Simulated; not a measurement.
# Simulated STM of Cr monolayer on Mg(0001), started ferromagnetic, part 3 of 3

What would an STM show on Cr monolayer on Mg(0001), started ferromagnetic at several biases?

Plane-wave DFT, PBE, built-in PAW (the session's first sound run).

So far, work function, upper face (eV): step 2 (relaxation) 3.81.

In doubt: warnings of the run leave room for a lower electronic state, so energies may not be the lowest and differences between runs may mislead.

## 3. Band densities for the images (continued)

Level of this step: plane-wave DFT, PBE, built-in PAW; Tersoff-Hamann images.

Band density in the ca plane at fractional y = 0.000, with atoms of Mg and Cr within 0.2 Å of it.

Ten steps, logarithmic in the rise over the least value, from '0' (0.00 Å⁻³) to '9' (0.59 Å⁻³), each cell a mean:
```
12222222221121222222111369853210000000000000
12222222221111222222111246632110000000000000
12222222222212222222111233321100000000000000
11211111122222222211111222221100000000000000
11211111222222222211111222221100000000000000
12222222222212222222111234321100000000000000
12222222221111222222111247632110000000000000
12222222221121222222111369853210000000000000
12222222221121122222112479963210000000000000
12222222221111222222111258742110000000000000
12222222221111222222111235422100000000000000
11221111222222222221111223221100000000000000
11211111122222222211111222221100000000000000
11221111222222222221111223221100000000000000
12222222221111222222111235422100000000000000
12222222221111222222111258742110000000000000
12222222221121122222112479963210000000000000
```
Columns run along c (16.0 Å, from fractional 0.35 to 0.93 of the cell), rows up along a (6.4 Å). Atoms in or near the plane, at fractional coordinates: Mg at (0.50, 0.00), Mg at (0.50, 0.50), Cr at (0.68, 0.00), Cr at (0.68, 0.50).

By hand: a state at energy E under a flat barrier decays with κ = 0.512 √(barrier in eV) Å⁻¹. For the window at +0.1 V the mean barrier is 3.83 − (+0.05) = 3.78 eV, so κ = 1.00 Å⁻¹ for states at the zone centre; the fit gives 1.00 Å⁻¹. The two agree.

Over the biases and setpoints the corrugation runs from 0.026 to 0.041 Å.

## 4. Varying the input

A run with a changed input: it repeats the earlier run that gave the images with kpoints.mp_grid.grid from [12, 24, 1] to [3, 6, 1]; its output block differs too.

Input file input.yaml:

```yaml
crystal:
  lattice:
    - [6.42, 0.0, 0.0]
    - [1.605, 2.7799415461, 0.0]
    - [0.0, 0.0, 27.4038968511]
  atoms:
    - { symbol: Mg, position: [0.0, 0.0, 0.3101748648] }
    - { symbol: Mg, position: [0.5, 0.0, 0.3101748648] }
    - { symbol: Mg, position: [0.33333333, 0.66666667, 0.4052898046] }
    - { symbol: Mg, position: [0.83333333, 0.66666667, 0.4052898046] }
    - { symbol: Mg, position: [-7.53e-08, 7.53e-08, 0.5015110564] }
    - { symbol: Mg, position: [0.4999999247, 7.53e-08, 0.5015110564] }
    - { symbol: Mg, position: [0.3333331784, 0.6666668216, 0.5973410711] }
    - { symbol: Mg, position: [0.8333331784, 0.6666668216, 0.5973410711] }
    - { symbol: Cr, position: [-1.827e-07, 1.827e-07, 0.6808154738], spin: 3.0 }
    - { symbol: Cr, position: [0.4999998173, 1.827e-07, 0.6808154738], spin: 3.0 }
magnetization:
  spin_polarized: true
kpoints:
  mp_grid: { grid: [3, 6, 1] }
hamiltonian:
  xc: pbe
scf:
  occupations: { method: fermi_dirac, width: 0.05 }
  convergence: { dr2_threshold: 1.0e-09 }
  n_extra_bands: 22
efield:
  axis: 3
  dipole_correction: true
  ramp_position: 0.97
  ramp_width: 0.06
output:
  band_densities: [{ e_range: [-0.5, 0] }, { e_range: [0, 0.5] }]
  write_potential: true
  write_density: true
  volumetric_format: npy
```

Launch:

```
$ dft run input.yaml --threads 4 --pin off --max-ram 6144MiB --backend cpu --events-out ev --progress --plain --runs-dir out
```

Numbers of over 12 decimals in the logs are rounded to 6 here.

What it wrote:

```text
[...]
Crystal: 10 atoms, lattice volume = 489.084 Å³
Basis set: ecut = 420 eV, 9587 PW (Γ)
Bands: 76, of which v1, the nominal top of the filled ones, is band 54 counted from 1 (53 counted from 0)
Symmetry: 4 space group operations
k-points: 8 of 18 (time reversal used)
[...]
Starting moments: Σ|m| = 6 μB on 2 of 10 sites
[...]
SCF iter   1: F=—  HF=-22141.550104 eV  |F-HF|=—  |Δ(HF+E_count)|=         —  Δρ=2.54e-2 (↑9.86e-3 ↓2.54e-2)  dr2=1.27e1  dr2_m=9.35e-1  M=7.374 μB ∫|m|=7.928 μB  β_m=1.00  ethr=3.10e-3  p=-0.000 e·Å  D=-7.46e-7 V/Å  ΔV_dip=0.00 eV  dr2_dipole=3.46e0  V_vac-E_F(+/−)=4.94/4.94 eV  ⟨swp⟩=12.1  Hψ=6819  notcnv=0  defer=28
[...]
SCF iter  15: F=-22140.833086 eV  HF=-22140.833086 eV  |F-HF|=7.28e-12  |Δ(HF+E_count)|=  5.09e-11  Δρ=5.26e-8 (↑5.26e-8 ↓2.48e-8)  dr2=3.21e-11  dr2_m=3.64e-12  M=8.284 μB ∫|m|=9.336 μB  ethr=1.00e-12  p=-0.003 e·Å  D=-9.50e-4 V/Å  ΔV_dip=0.03 eV  dr2_dipole=9.65e-12  V_vac-E_F(+/−)=3.87/3.85 eV  ⟨swp⟩=13.4  Hψ=4986  notcnv=0
SCF 1 converged in 15 iterations: F = -22140.833086 eV  dr2 = 3.21e-11
[...]
SCF converged after 15 iterations
Magnetization: 8.2841 μB (58.1421 up, 49.8579 down)
Absolute magnetization: 9.3369 μB (∫|ρ↑−ρ↓|, with the PAW one-centre terms)
[...]
Per-site moments (μB) at R_I (Å): [(-0.024083, 1.319268), (-0.024083, 1.319268), (-0.025133, 1.319268), (-0.025133, 1.319268), (-0.042627, 1.324125), (-0.042627, 1.324125), (-0.028648, 1.214423), (-0.028648, 1.214423), (3.896439, 1.214423), (3.896439, 1.214423)]
Free energy (F): -22140.833086 eV
[...]
Internal energy: -22140.760127 eV  (E = F + TS)
E sigma→0 (E₀):  -22140.796607 eV
Entropy (-TS):   -0.072960 eV (-7.296 meV/atom)
Fermi energy:    0.909336 eV
Dipole field:    D = -0.000952 V/Å  (p = -0.002574 e·Å, saw-weighted, corrected)
Work function:   Φ+ = 3.8720 eV   Φ− = 3.8459 eV
[...]
--- Band table (eV; the first three rows and the last of 16) ---
  k-point 0 ↑: bands = [... 50 lower, -0.3872, -0.2282, -0.2282, -0.0846, 0.0770, 0.2713, 0.2951, 0.2951, ... 18 higher]
  k-point 1 ↑: bands = [... 50 lower, -0.4016, -0.3025, -0.2808, -0.1135, -0.0191, 0.0070, 0.2412, 0.5938, ... 18 higher]
  k-point 2 ↑: bands = [... 50 lower, -0.3824, -0.2808, -0.2064, -0.1135, 0.1299, 0.5387, 0.5938, 1.0717, ... 18 higher]
  k-point 7 ↓: bands = [... 50 lower, 1.5985, 1.5985, 2.2174, 2.2174, 2.4982, 2.4982, 3.3936, 3.3936, ... 18 higher]
--- Band densities, each state counted as filled ---
  window                                       electrons  max residual (eV)  cut levels
  e_range: [-0.5, 0]                 2.333333 + 2.388889             1.8e-6           0
  e_range: [0, 0.5]                  1.611111 + 1.555556             2.6e-4           0
```

Run time: 44 s. Hardware: 4 threads of Arm Neoverse N1, shared host; peak memory 1.4 GiB.

```csv
quantity,this run,earlier run,difference
"work function, upper face (eV)",3.872,3.827,0.045
"work function, lower face (eV)",3.846,3.737,0.11
dipole along the normal (e·Å),-0.002574,-0.008886,0.0063
total moment (μB),8.284,9.023,-0.74
decay constant at -0.5 V (Å⁻¹),1.082,1.006,0.076
"corrugation at -0.5 V, setpoint from 3.5 Å (Å)",0.002696,0.03972,-0.037
"corrugation at -0.5 V, setpoint from 3.5 Å, polarised tip (Å)",0.02263,0.06131,-0.039
decay constant at +0.5 V (Å⁻¹),0.9669,0.9977,-0.031
"corrugation at +0.5 V, setpoint from 3.5 Å (Å)",0.07326,0.03661,0.037
```

What moves beyond 0.01 in its unit (for the dipole 0.5 % and 5e-5 e·Å, for corrugations under 0.1 Å a tenth of their size): dipole along the normal (+0.00631 e·Å), total moment (-0.739 μB), work function, lower face (+0.109 eV), corrugation at +0.5 V, setpoint from 3.5 Å (+0.0366 Å) and corrugation at -0.5 V, setpoint from 3.5 Å (-0.037 Å), among others.

The change shows in the results, which are not taken further.

## 5. A changed input

Another changed input: it repeats the earlier run that gave the images with efield.dipole_correction from true to false and efield.amplitude to 0.05; its output block differs too.

Edit input.yaml of step 4 so:

```diff
@@ -19,3 +19,3 @@
 kpoints:
-  mp_grid: { grid: [3, 6, 1] }
+  mp_grid: { grid: [12, 24, 1] }
 hamiltonian:
@@ -28,5 +28,6 @@
   axis: 3
-  dipole_correction: true
+  dipole_correction: false
   ramp_position: 0.97
   ramp_width: 0.06
+  amplitude: 0.05
 output:
```

What it wrote:

```text
[...]
Crystal: 10 atoms, lattice volume = 489.084 Å³
Basis set: ecut = 420 eV, 9587 PW (Γ)
Bands: 76, of which v1, the nominal top of the filled ones, is band 54 counted from 1 (53 counted from 0)
Symmetry: 4 space group operations
k-points: 85 of 288 (time reversal used)
[...]
Starting moments: Σ|m| = 6 μB on 2 of 10 sites
[...]
SCF iter   1: F=—  HF=-22141.499393 eV  |F-HF|=—  |Δ(HF+E_count)|=         —  Δρ=2.72e-2 (↑9.31e-3 ↓2.72e-2)  dr2=7.48e0  dr2_m=1.02e0  M=7.711 μB ∫|m|=7.960 μB  β_m=0.30  ethr=3.10e-3  p=-0.000 e·Å  V_vac-E_F(+/−)=5.49/4.23 eV  ⟨swp⟩=12.4  Hψ=75061  notcnv=0  defer=302
[...]
SCF iter  12: F=-22141.101557 eV  HF=-22141.101557 eV  |F-HF|=2.11e-10  |Δ(HF+E_count)|=  6.77e-10  Δρ=4.88e-8 (↑4.88e-8 ↓3.94e-8)  dr2=2.71e-10  dr2_m=3.08e-12  M=9.021 μB ∫|m|=9.271 μB  ethr=1.00e-12  p=0.122 e·Å  V_vac-E_F(+/−)=4.34/3.19 eV  ⟨swp⟩=13.7  Hψ=55131  notcnv=0
SCF 1 converged in 12 iterations: F = -22141.101557 eV  dr2 = 2.71e-10
[...]
SCF converged after 12 iterations
Magnetization: 9.0207 μB (58.5104 up, 49.4896 down)
Absolute magnetization: 9.2718 μB (∫|ρ↑−ρ↓|, with the PAW one-centre terms)
[...]
Per-site moments (μB) at R_I (Å): [(0.00304959, 1.319268), (0.00304959, 1.319268), (0.00311288, 1.319268), (0.00311288, 1.319268), (0.00500144, 1.324125), (0.00500144, 1.324125), (-0.021624, 1.214423), (-0.021624, 1.214423), (3.968696, 1.214423), (3.968696, 1.214423)]
Free energy (F): -22141.101557 eV
[...]
Internal energy: -22141.052148 eV  (E = F + TS)
E sigma→0 (E₀):  -22141.076852 eV
Entropy (-TS):   -0.049409 eV (-4.941 meV/atom)
Fermi energy:    0.960876 eV
Dipole field:    D = 0.045178 V/Å  (p = 0.122108 e·Å, saw-weighted)
Work function:   not extracted (applied field tilts the vacuum); planar V_es + V_field profile in the machine report
[...]
--- Band table (eV; the first three rows and the last of 170) ---
  k-point 0 ↑: bands = [... 50 lower, -0.4083, -0.2522, -0.2522, -0.0938, 0.0853, 0.2343, 0.3046, 0.3046, ... 18 higher]
  k-point 1 ↑: bands = [... 50 lower, -0.3914, -0.2654, -0.2365, -0.1296, 0.0690, 0.1196, 0.3008, 0.3461, ... 18 higher]
  k-point 2 ↑: bands = [... 50 lower, -0.3237, -0.3030, -0.1901, -0.0056, 0.0192, 0.0578, 0.1692, 0.2898, ... 18 higher]
  k-point 84 ↓: bands = [... 50 lower, 1.9132, 1.9132, 2.1290, 2.1290, 2.5931, 2.5931, 2.8581, 2.8581, ... 18 higher]
--- Band densities, each state counted as filled ---
  window                                       electrons  max residual (eV)  cut levels
  e_range: [-0.5, 0]                 1.729167 + 1.267361             2.2e-6           0
  e_range: [0, 0.5]                  1.420139 + 1.625000             8.3e-5           0
```

Elapsed: 7.1 min, on 4 threads; peak memory 5.8 GiB.

```csv
quantity,this run,earlier run,difference
dipole along the normal (e·Å),0.1221,-0.008886,0.13
total moment (μB),9.021,9.023,-0.0022
decay constant at -0.5 V (Å⁻¹),1.040,1.006,0.035
"corrugation at -0.5 V, setpoint from 3.5 Å (Å)",0.04005,0.03972,3.3e-4
"corrugation at -0.5 V, setpoint from 3.5 Å, polarised tip (Å)",0.06119,0.06131,-1.2e-4
decay constant at +0.5 V (Å⁻¹),1.039,0.9977,0.042
"corrugation at +0.5 V, setpoint from 3.5 Å (Å)",0.03340,0.03661,-0.0032
```

The applied field differs between the two, so the dipoles differ in any case.

With the dipole correction off, the periodic images add a field of their own to the typed one.

Besides the dipole, what moves beyond 0.01 in its unit (for the dipole 0.5 % and 5e-5 e·Å, for corrugations under 0.1 Å a tenth of their size): decay constant at +0.5 V (+0.0418 Å⁻¹) and decay constant at -0.5 V (+0.0347 Å⁻¹).

These numbers are not those of the isolated slab.

## 6. Results

```json
{"work function": "3.83 eV", "filled states, sample bias -0.1 V, setpoint the mean density at 3.5 Å": "corrugation 0.032 Å, highest over Cr", "filled states, sample bias -0.5 V, setpoint the mean density at 3.5 Å": "corrugation 0.040 Å, highest over Cr", "filled states, sample bias -1 V, setpoint the mean density at 3.5 Å": "corrugation 0.039 Å, highest over Cr", "empty states, sample bias +0.1 V, setpoint the mean density at 3.5 Å": "corrugation 0.041 Å, highest over Cr", "empty states, sample bias +0.5 V, setpoint the mean density at 3.5 Å": "corrugation 0.037 Å, highest over Cr", "empty states, sample bias +1 V, setpoint the mean density at 3.5 Å": "corrugation 0.026 Å, highest over Cr"}
```

**Reading.** The bright spots lie over Cr in the filled states and over Cr in the empty states, with corrugations from 0.026 to 0.041 Å. Between 3 and 5 Å the density falls as exp(−2κz) with κ from 1.00 to 1.03 Å⁻¹, so the current drops by a factor of 7.4 to 7.9 per ångström. A spin-polarised tip changes the corrugation; over all biases run the largest change is from 0.032 to 0.055 Å. Windows of 0.1 eV or less hold few states of the mesh, so their images are sensitive to sampling. The Tersoff-Hamann model takes an s-wave tip and leaves out forces between tip and sample. The in-plane cell was held at the value typed in, not relaxed. The program found another magnetic order that lies lower in at least one run, so the order shown is not the ground state. The program flags that a lower electronic or magnetic state may exist in some of these runs, so differences between them are in doubt.

[Logs are printed without paths, hosts, clocks, repeated set-up lines and the standing remarks that a program may print on its own settings, such as how far it seeks lower states.]

[Hosts, paths, dates, database ids (printed as entryN), source tags and the programs' standing remarks are cut or masked in the printed files.]
